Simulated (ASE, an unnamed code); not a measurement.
## Molecular dynamics of random fluorite-type alloy of CaF2 and CdF2 (96 atoms)

Aim: follow random fluorite-type alloy of CaF2 and CdF2 (96 atoms) for a short time with forces from DFT, then look at structure and electrons in the last frame.

Method: Kohn-Sham DFT, revPBE, PAW (set soft_2), plane waves, in the unnamed code.

## (1) The starting structure

The cell holds 96 atoms: 24 Cd, 64 F and 8 Ca. Cell: a = 10.816 Å, b = 10.816 Å, c = 10.816 Å, α = 90.0°, β = 90.0°, γ = 90.0°. It derives from CaF2 (fluorite-type) and CdF2, repeated 2×2×2. Fluorite-type CaF2, 2 x 2 x 2 conventional cells, 24 of 32 Ca sites given to Cd at random (x = 0.750), lattice by Vegard's rule (a = 5.408 Å); every coordinate displaced by a Gaussian of 0.09 Å.

Before any run, some limits are plain. The host structure and its lattice constant were typed by rule, without a check against the phase diagram. The Brillouin zone is sampled at Γ only, in a cell whose shortest periodic width is 11 Å.

## (2) Dynamics at 900 K

A Nosé–Hoover thermostat steers the temperature while disturbing the dynamics little. The time step is 1.0 fs.

input.yaml reads:

```yaml
crystal:
  lattice:
    - [10.8164, 0.0, 0.0]
    - [0.0, 10.8164, 0.0]
    - [0.0, 0.0, 10.8164]
  atoms:
    - { symbol: Cd, position: [0.99781, 0.99575, 0.99431] }
    - { symbol: F, position: [0.12146, 0.12203, 0.12146] }
    - { symbol: F, position: [0.36886, 0.37628, 0.37203] }
    - { symbol: Cd, position: [0.991, 0.24028, 0.2387] }
    - { symbol: F, position: [0.14029, 0.37776, 0.38032] }
    - { symbol: F, position: [0.36467, 0.1243, 0.14684] }
    - { symbol: Ca, position: [0.25046, 0.00272, 0.24391] }
    - { symbol: F, position: [0.39051, 0.12813, 0.36239] }
    - { symbol: F, position: [0.12029, 0.38626, 0.12994] }
    - { symbol: Ca, position: [0.25603, 0.24724, 0.98734] }
    - { symbol: F, position: [0.36763, 0.3602, 0.12773] }
    - { symbol: F, position: [0.11476, 0.11483, 0.37955] }
    - { symbol: Cd, position: [0.00581, 0.01062, 0.50084] }
    - { symbol: F, position: [0.1319, 0.12792, 0.6275] }
    - { symbol: F, position: [0.36176, 0.36514, 0.88163] }
    - { symbol: Cd, position: [0.00693, 0.24076, 0.76368] }
    - { symbol: F, position: [0.11569, 0.36644, 0.87479] }
    - { symbol: F, position: [0.37134, 0.11469, 0.62486] }
    - { symbol: Ca, position: [0.24949, 0.01211, 0.75579] }
    - { symbol: F, position: [0.37979, 0.11983, 0.87975] }
    - { symbol: F, position: [0.13233, 0.37534, 0.62427] }
    - { symbol: Cd, position: [0.24364, 0.25468, 0.50406] }
    - { symbol: F, position: [0.36786, 0.37836, 0.62572] }
    - { symbol: F, position: [0.12787, 0.11566, 0.8875] }
    - { symbol: Cd, position: [0.99983, 0.50108, 0.99977] }
    - { symbol: F, position: [0.13432, 0.62657, 0.12432] }
    - { symbol: F, position: [0.36595, 0.87569, 0.38028] }
    - { symbol: Ca, position: [0.00977, 0.74145, 0.26116] }
    - { symbol: F, position: [0.12275, 0.87317, 0.35758] }
    - { symbol: F, position: [0.36541, 0.61158, 0.12313] }
    - { symbol: Cd, position: [0.24466, 0.50504, 0.24591] }
    - { symbol: F, position: [0.36748, 0.62881, 0.37721] }
    - { symbol: F, position: [0.12422, 0.8894, 0.11371] }
    - { symbol: Cd, position: [0.25775, 0.75701, 0.99985] }
    - { symbol: F, position: [0.36841, 0.86651, 0.11465] }
    - { symbol: F, position: [0.11481, 0.64805, 0.36892] }
    - { symbol: Cd, position: [0.00285, 0.49249, 0.49121] }
    - { symbol: F, position: [0.13212, 0.62356, 0.61962] }
    - { symbol: F, position: [0.37563, 0.85945, 0.88019] }
    - { symbol: Cd, position: [0.99786, 0.74318, 0.75961] }
    - { symbol: F, position: [0.13084, 0.87738, 0.86085] }
    - { symbol: F, position: [0.38587, 0.63726, 0.61777] }
    - { symbol: Cd, position: [0.24977, 0.50075, 0.74192] }
    - { symbol: F, position: [0.37553, 0.63617, 0.87016] }
    - { symbol: F, position: [0.13798, 0.88342, 0.62395] }
    - { symbol: Cd, position: [0.25379, 0.75576, 0.49458] }
    - { symbol: F, position: [0.37228, 0.88189, 0.63628] }
    - { symbol: F, position: [0.11463, 0.61298, 0.87494] }
    - { symbol: Cd, position: [0.49669, 0.00662, 0.99868] }
    - { symbol: F, position: [0.62034, 0.12589, 0.1276] }
    - { symbol: F, position: [0.87139, 0.39799, 0.36865] }
    - { symbol: Cd, position: [0.49964, 0.24054, 0.25281] }
    - { symbol: F, position: [0.62086, 0.36881, 0.37544] }
    - { symbol: F, position: [0.87636, 0.12554, 0.13099] }
    - { symbol: Cd, position: [0.74385, 0.99807, 0.24207] }
    - { symbol: F, position: [0.86017, 0.12213, 0.37716] }
    - { symbol: F, position: [0.63183, 0.37303, 0.12573] }
    - { symbol: Cd, position: [0.74971, 0.23647, 0.99845] }
    - { symbol: F, position: [0.87485, 0.36171, 0.11662] }
    - { symbol: F, position: [0.6123, 0.12312, 0.36809] }
    - { symbol: Cd, position: [0.49615, 0.9981, 0.50352] }
    - { symbol: F, position: [0.61595, 0.10329, 0.63744] }
    - { symbol: F, position: [0.87812, 0.3611, 0.89021] }
    - { symbol: Cd, position: [0.50778, 0.2395, 0.73407] }
    - { symbol: F, position: [0.63766, 0.36716, 0.87618] }
    - { symbol: F, position: [0.87736, 0.12511, 0.62401] }
    - { symbol: Cd, position: [0.747, 0.99729, 0.74833] }
    - { symbol: F, position: [0.87415, 0.13205, 0.87107] }
    - { symbol: F, position: [0.61036, 0.36488, 0.63059] }
    - { symbol: Ca, position: [0.74846, 0.26029, 0.4844] }
    - { symbol: F, position: [0.88721, 0.35919, 0.62495] }
    - { symbol: F, position: [0.62557, 0.12223, 0.86552] }
    - { symbol: Cd, position: [0.50325, 0.5006, 0.99201] }
    - { symbol: F, position: [0.62597, 0.60867, 0.14395] }
    - { symbol: F, position: [0.86585, 0.86129, 0.37675] }
    - { symbol: Ca, position: [0.50158, 0.74964, 0.24234] }
    - { symbol: F, position: [0.64171, 0.88366, 0.38461] }
    - { symbol: F, position: [0.86687, 0.62231, 0.13269] }
    [... 12 atom lines left out ...]
    - { symbol: Ca, position: [0.7595, 0.50502, 0.75306] }
    - { symbol: F, position: [0.8693, 0.62684, 0.88036] }
    - { symbol: F, position: [0.62566, 0.88564, 0.61242] }
    - { symbol: Cd, position: [0.75458, 0.7508, 0.49057] }
    - { symbol: F, position: [0.87035, 0.87527, 0.62238] }
    - { symbol: F, position: [0.62963, 0.61922, 0.87473] }
kpoints:
  mp_grid: { grid: [1, 1, 1] }
hamiltonian:
  xc: revpbe
scf:
  occupations: { method: fermi_dirac, width: 0.05 }
output:
  forces: true
md:
  timestep: 1.0
  n_steps: 108
  ensemble: nvt_nose_hoover
  temperature: 900
  initial_velocities: maxwell_boltzmann
  seed: 2770
```

On the command line:

```
dft run input.yaml --threads 4 --pin off --max-ram 8192MiB --backend cpu --events-out ev --progress --plain --runs-dir out
```

Numbers of over 12 decimals in the logs are rounded to 6 here.

The program printed:

```text
Warning: md: disabling space-group detection — thermal motion breaks the input geometry's symmetry, so no spatial operation reduces the k-mesh or symmetrises the density; time reversal is kept, so that k and −k are solved as one point where they differ and the mesh holds both, and exact exchange and, on two spinor components, a DFT+U term hold to it where the run has them: [...]
Engine: dft, aarch64-unknown-linux-gnu
Pseudopotentials: kind: paw
Pseudopotential: Cd, paw, valence charge 20, recommended cutoff 420 eV (normal), Cd.paw
Pseudopotential: F, paw, valence charge 7, recommended cutoff 420 eV (normal), F.paw
Pseudopotential: Ca, paw, valence charge 10, recommended cutoff 420 eV (normal), Ca.paw
[... 5 lines on functional and potentials left out ...]
Crystal: 96 atoms, lattice volume = 1265.459 Å³
Basis set: ecut = 420 eV, 24837 PW (Γ), exchange–correlation on 150×150×150 points (8 copies of the dense FFT grid, shifted against one another)
Bands: 605, of which v1, the nominal top of the filled ones, is band 504 counted from 1 (503 counted from 0)
Symmetry: 1 space group operations
k-points: 1
[... 10 lines on functional and potentials left out ...]
Initial density: superposition of atomic densities (neutral atoms: chi_scale 0, normalization atom), corrected by the library's trained network
Initial wavefunctions: pseudopotential atomic-orbital guess
Functional: x = revpbe(κ = 1.245, μ = 0.219515), c = pbe(β = 0.066725)
SCF iter   1: F=—  HF=-264699.564925 eV  |F-HF|=—  |Δ(HF+E_count)|=         —  Δρ=5.63e-3  dr2=3.37e-1  ethr=1.77e-3  ⟨swp⟩=5.0  Hψ=2046  notcnv=0  defer=94
preconditioner: auto → Resta (q_TF=auto, 2.627 Å⁻¹)  ε∞=4.4  [insulator: Δε(μ)=3.025 eV  Ē_g=15.936 eV  σ=0.050 eV  W_gap=1.00  n_scr=388 (ndim 8)  ℏωp=29.5 eV  f_vac=0.136  D(μ)=0.00/eV (n_scr^D=0)  ε∞_Penn≈4.4]
SCF iter   2: F=—  HF=-264699.491578 eV  |F-HF|=—  |Δ(HF+E_count)|=   7.33e-2  Δρ=1.98e-3  dr2=3.17e-2  ethr=3.35e-5  ⟨swp⟩=2.0  Hψ=1041  notcnv=0  defer=96
SCF iter   3: F=—  HF=-264699.493087 eV  |F-HF|=—  |Δ(HF+E_count)|=   1.51e-3  Δρ=8.95e-4  dr2=1.06e-2  ethr=3.15e-6  ⟨swp⟩=3.0  Hψ=918  notcnv=0  defer=96
SCF iter   4: F=—  HF=-264699.495201 eV  |F-HF|=—  |Δ(HF+E_count)|=   2.11e-3  Δρ=2.31e-4  dr2=9.18e-4  ethr=1.05e-6  ⟨swp⟩=2.0  Hψ=704  notcnv=0  defer=96
SCF iter   5: F=—  HF=-264699.496036 eV  |F-HF|=—  |Δ(HF+E_count)|=   8.35e-4  Δρ=1.06e-4  dr2=1.46e-4  ethr=9.11e-8  ⟨swp⟩=2.0  Hψ=821  notcnv=0  defer=96
SCF iter   6: F=—  HF=-264699.496593 eV  |F-HF|=—  |Δ(HF+E_count)|=   5.57e-4  Δρ=7.73e-5  dr2=4.78e-5  ethr=1.44e-8  ⟨swp⟩=2.0  Hψ=909  notcnv=0  defer=96
SCF iter   7: F=—  HF=-264699.492615 eV  |F-HF|=—  |Δ(HF+E_count)|=   3.98e-3  Δρ=2.09e-5  dr2=3.60e-6  ethr=4.74e-9  ⟨swp⟩=2.0  Hψ=909  notcnv=0  defer=96
SCF iter   8: F=—  HF=-264699.492633 eV  |F-HF|=—  |Δ(HF+E_count)|=   1.75e-5  Δρ=1.08e-5  dr2=9.21e-7  ethr=3.57e-10  ⟨swp⟩=2.0  Hψ=909  notcnv=0  defer=96
SCF iter   9: F=—  HF=-264699.492634 eV  |F-HF|=—  |Δ(HF+E_count)|=   9.94e-7  Δρ=3.57e-6  dr2=1.19e-7  ethr=9.13e-11  ⟨swp⟩=2.0  Hψ=909  notcnv=0  defer=96
SCF iter  10: F=-264699.492634 eV  HF=-264699.492634 eV  |F-HF|=2.79e-8  |Δ(HF+E_count)|=   2.17e-7  Δρ=1.03e-6  dr2=1.40e-8  ethr=9.52e-12  ⟨swp⟩=3.0  Hψ=1511  notcnv=0
SCF 1 converged in 10 iterations: F = -264699.492634 eV  dr2 = 1.40e-8
  greatest PAW one-centre occupation: 1.001 electrons in one spin orbital (limit 2), on the Cd atom at site 93 (counted from 0), in its partial waves of l = 1
md step     0: t =     0.00 fs  T =   900.0 K  F+E_penalty+E_count = -264699.49263421 eV  E_kin = 11.051730 eV  conserved = -264688.44090430 eV  (10 SCF iters)
[... from here on, the SCF cycles and remarks between the steps are left out ...]
md step     1: t =     1.00 fs  T =   893.3 K  F+E_penalty+E_count = -264699.41045570 eV  E_kin = 10.969622 eV  conserved = -264688.44083558 eV  (8 SCF iters)
md step     2: t =     2.00 fs  T =   888.9 K  F+E_penalty+E_count = -264699.35623001 eV  E_kin = 10.915383 eV  conserved = -264688.44086712 eV  (8 SCF iters)
md step     3: t =     3.00 fs  T =   886.7 K  F+E_penalty+E_count = -264699.32966844 eV  E_kin = 10.888741 eV  conserved = -264688.44099038 eV  (8 SCF iters)
md step     4: t =     4.00 fs  T =   886.7 K  F+E_penalty+E_count = -264699.32902849 eV  E_kin = 10.887976 eV  conserved = -264688.44119090 eV  (8 SCF iters)
md step     5: t =     5.00 fs  T =   888.5 K  F+E_penalty+E_count = -264699.35133072 eV  E_kin = 10.910129 eV  conserved = -264688.44144707 eV  (4 SCF iters)
md step     6: t =     6.00 fs  T =   891.8 K  F+E_penalty+E_count = -264699.39265308 eV  E_kin = 10.951297 eV  conserved = -264688.44173637 eV  (3 SCF iters)
md step     7: t =     7.00 fs  T =   896.4 K  F+E_penalty+E_count = -264699.44845367 eV  E_kin = 11.006948 eV  conserved = -264688.44204139 eV  (3 SCF iters)
md step     8: t =     8.00 fs  T =   901.7 K  F+E_penalty+E_count = -264699.51387783 eV  E_kin = 11.072231 eV  conserved = -264688.44234758 eV  (2 SCF iters)
md step     9: t =     9.00 fs  T =   907.4 K  F+E_penalty+E_count = -264699.58402033 eV  E_kin = 11.142241 eV  conserved = -264688.44264191 eV  (4 SCF iters)
md step    10: t =    10.00 fs  T =   913.1 K  F+E_penalty+E_count = -264699.65412931 eV  E_kin = 11.212220 eV  conserved = -264688.44291651 eV  (8 SCF iters)
md step    11: t =    11.00 fs  T =   918.4 K  F+E_penalty+E_count = -264699.71975701 eV  E_kin = 11.277716 eV  conserved = -264688.44316139 eV  (3 SCF iters)
md step    12: t =    12.00 fs  T =   923.0 K  F+E_penalty+E_count = -264699.77686694 eV  E_kin = 11.334684 eV  conserved = -264688.44337079 eV  (3 SCF iters)
md step    13: t =    13.00 fs  T =   926.7 K  F+E_penalty+E_count = -264699.82191312 eV  E_kin = 11.379566 eV  conserved = -264688.44354579 eV  (3 SCF iters)
md step    14: t =    14.00 fs  T =   929.1 K  F+E_penalty+E_count = -264699.85190407 eV  E_kin = 11.409363 eV  conserved = -264688.44368248 eV  (3 SCF iters)
md step    15: t =    15.00 fs  T =   930.1 K  F+E_penalty+E_count = -264699.86445741 eV  E_kin = 11.421692 eV  conserved = -264688.44377616 eV  (3 SCF iters)
md step    16: t =    16.00 fs  T =   929.6 K  F+E_penalty+E_count = -264699.85784819 eV  E_kin = 11.414827 eV  conserved = -264688.44382583 eV  (3 SCF iters)
md step    17: t =    17.00 fs  T =   927.4 K  F+E_penalty+E_count = -264699.83104718 eV  E_kin = 11.387738 eV  conserved = -264688.44383240 eV  (3 SCF iters)
md step    18: t =    18.00 fs  T =   923.5 K  F+E_penalty+E_count = -264699.78374316 eV  E_kin = 11.340124 eV  conserved = -264688.44379305 eV  (3 SCF iters)
md step    19: t =    19.00 fs  T =   918.0 K  F+E_penalty+E_count = -264699.71634200 eV  E_kin = 11.272401 eV  conserved = -264688.44370763 eV  (3 SCF iters)
md step    20: t =    20.00 fs  T =   910.9 K  F+E_penalty+E_count = -264699.62993667 eV  E_kin = 11.185669 eV  conserved = -264688.44358475 eV  (8 SCF iters)
md step    21: t =    21.00 fs  T =   902.4 K  F+E_penalty+E_count = -264699.52624221 eV  E_kin = 11.081656 eV  conserved = -264688.44343084 eV  (4 SCF iters)
md step    22: t =    22.00 fs  T =   892.7 K  F+E_penalty+E_count = -264699.40749686 eV  E_kin = 10.962615 eV  conserved = -264688.44325126 eV  (3 SCF iters)
md step    23: t =    23.00 fs  T =   882.0 K  F+E_penalty+E_count = -264699.27633211 eV  E_kin = 10.831194 eV  conserved = -264688.44305570 eV  (3 SCF iters)
[...]
md step   101: t =   101.00 fs  T =   789.2 K  F+E_penalty+E_count = -264697.19201889 eV  E_kin = 9.691391 eV  conserved = -264688.44220981 eV  (3 SCF iters)
md step   102: t =   102.00 fs  T =   786.9 K  F+E_penalty+E_count = -264697.13966223 eV  E_kin = 9.663502 eV  conserved = -264688.44208685 eV  (3 SCF iters)
md step   103: t =   103.00 fs  T =   784.5 K  F+E_penalty+E_count = -264697.08437673 eV  E_kin = 9.632844 eV  conserved = -264688.44194777 eV  (3 SCF iters)
md step   104: t =   104.00 fs  T =   781.9 K  F+E_penalty+E_count = -264697.02806779 eV  E_kin = 9.601304 eV  conserved = -264688.44179923 eV  (4 SCF iters)
md step   105: t =   105.00 fs  T =   779.4 K  F+E_penalty+E_count = -264696.97277112 eV  E_kin = 9.570904 eV  conserved = -264688.44165153 eV  (3 SCF iters)
md step   106: t =   106.00 fs  T =   777.2 K  F+E_penalty+E_count = -264696.92052250 eV  E_kin = 9.543670 eV  conserved = -264688.44151326 eV  (3 SCF iters)
md step   107: t =   107.00 fs  T =   775.4 K  F+E_penalty+E_count = -264696.87323382 eV  E_kin = 9.521512 eV  conserved = -264688.44139061 eV  (2 SCF iters)
md step   108: t =   108.00 fs  T =   774.1 K  F+E_penalty+E_count = -264696.83258382 eV  E_kin = 9.506109 eV  conserved = -264688.44128945 eV  (8 SCF iters)
SCF converged after 8 iterations
Free energy (F): -264696.832584 eV
Harris-Foulkes:  -264696.832584 eV  (|F-HF|=4.09e-8)
Internal energy: -264696.832584 eV  (E = F + TS)
E sigma→0 (E₀):  -264696.832584 eV
Fermi energy:    8.047039 eV
--- Per-component energies (eV) ---
  E_band       = -13112.718449
  E_kinetic    = 27692.773494
  E_local      = -122600.208759  (includes V_loc(G=0)·N_el)
  E_nonlocal   = 6041.478778
  E_hartree    = 53417.198519
  E_xc         = -10491.239672
  E_vxc        = -13258.570165  (∫ρ·V_xc dr)
  E_paw        = -118028.771316  (= ΣΔE_a)
  E_vpaw       = -17822.717401  (= ΣTr[D̂ρ^β])
  E_aug_tail   = 0.133159  (compensation charges beyond the density's cutoff)
  E_ewald      = -100724.899763
  E_core_change = -3.297023  (= ΣΔE_core)
  E_smearing   = -0.000000  (= −TS)
  E_closure    = 0.000000  (closes the sum)
  Σ components = -264696.832584   (vs F -264696.832584, Δ=0.00e0)
--- Forces (eV/Å), atoms counted from 1 ---
  atom   1  Cd    -0.51844874     0.92198914     0.10441638
  atom   2  F     -0.39131520    -0.84608053     0.12046028
  atom   3  F      1.60391478    -0.44219487    -0.01427350
  atom   4  Cd     0.09128764    -0.91749909     0.39573147
  atom   5  F     -1.06635584    -1.10692166     0.39845241
  atom   6  F      0.10494283    -0.89202561    -0.06948815
  atom   7  Ca    -0.67878239     1.03713186    -1.13408572
  atom   8  F      0.79502641    -0.40434410    -0.14795350
  atom   9  F     -0.08987190    -0.09725778    -0.41345619
  atom  10  Ca    -0.32301828    -1.51578471     0.73602244
  atom  11  F     -0.01362342     0.09544344     0.39221241
  atom  12  F      0.05472080     1.21652389    -1.46703067
  atom  13  Cd     0.27817950     0.36491366     0.48504868
  atom  14  F     -0.71657130    -0.19189356     0.98225482
[...]
atom  95  F     -0.70744646    -0.76732199    -0.54042303
  atom  96  F     -0.29895023     1.89687448    -0.62675484
  max |Σ_I F_I| component: 1.12e-4 eV/Å
--- MD trajectory: 108 steps, t = 0.0 → 108.0 fs ---
  final state: T = 774.1 K   F+E_penalty+E_count = -264696.83258382 eV   E_kin = 9.506109 eV
  conserved energy: peak-to-peak 2.997e-3 eV (3.122e-5 eV/atom) over 108.0 fs
```

It took 23 min on 4 threads of Arm Neoverse V2, shared host; peak memory 2.3 GiB.

The program notes that it switched symmetry off.

The trajectory, sampled:

```tsv
time (fs)	T (K)	potential (meV/atom)	conserved (meV/atom)
0.0	900	0.0	0.00
7.0	896	0.5	-0.01
14.0	929	-3.7	-0.03
22.0	893	0.9	-0.02
29.0	810	11.5	-0.01
36.0	739	20.6	-0.01
43.0	702	25.6	-0.01
50.0	706	25.5	-0.01
58.0	743	21.6	-0.01
65.0	787	16.9	-0.02
72.0	817	14.1	-0.02
79.0	811	16.3	-0.02
86.0	790	20.3	-0.01
94.0	792	21.9	-0.01
101.0	789	24.0	-0.01
108.0	774	27.7	0.00
```

Mean square displacement from the first frame to the last: Cd 0.067 Å², F 0.11 Å², Ca 0.10 Å².

Mean square displacement against time lag:

```tsv
time lag (fs)	Ca (Å²)	Cd (Å²)	F (Å²)
1.0	6.1e-5	1.5e-5	1.1e-4
3.0	5.5e-4	1.4e-4	9.7e-4
5.0	0.00152	3.7e-4	0.00268
7.0	0.00296	7.2e-4	0.00522
9.0	0.00485	0.00119	0.00855
12.0	0.00848	0.00208	0.0149
14.0	0.0114	0.00281	0.0200
16.0	0.0147	0.00363	0.0256
18.0	0.0183	0.00454	0.0318
20.0	0.0222	0.00553	0.0383
23.0	0.0285	0.00717	0.0487
25.0	0.0329	0.00836	0.0558
27.0	0.0375	0.00961	0.0630
29.0	0.0422	0.0109	0.0702
31.0	0.0470	0.0123	0.0773
34.0	0.0541	0.0144	0.0876
36.0	0.0588	0.0159	0.0941
38.0	0.0634	0.0174	0.100
40.0	0.0679	0.0190	0.106
42.0	0.0722	0.0206	0.111
45.0	0.0784	0.0230	0.118
47.0	0.0822	0.0246	0.122
49.0	0.0858	0.0262	0.125
51.0	0.0892	0.0279	0.128
54.0	0.0938	0.0304	0.131
```

Over the second half of 108 fs the temperature averages 787 K with swings of 24 K r.m.s. The conserved energy stays within 0.031 meV/atom, peak to peak. From first frame to last F has the largest mean square displacement, 0.11 Å² at the end; the farthest move is 0.58 Å. The run spans 0.11 ps, too short for its means to be equilibrium values.

(Continued in part 2 of 2.)

[Logs are printed without paths, hosts, clocks, repeated set-up lines and the standing remarks that a program may print on its own settings, such as how far it seeks lower states.]

[Hosts, paths, dates, database ids (printed as entryN), source tags and the programs' standing remarks are cut or masked in the printed files.]
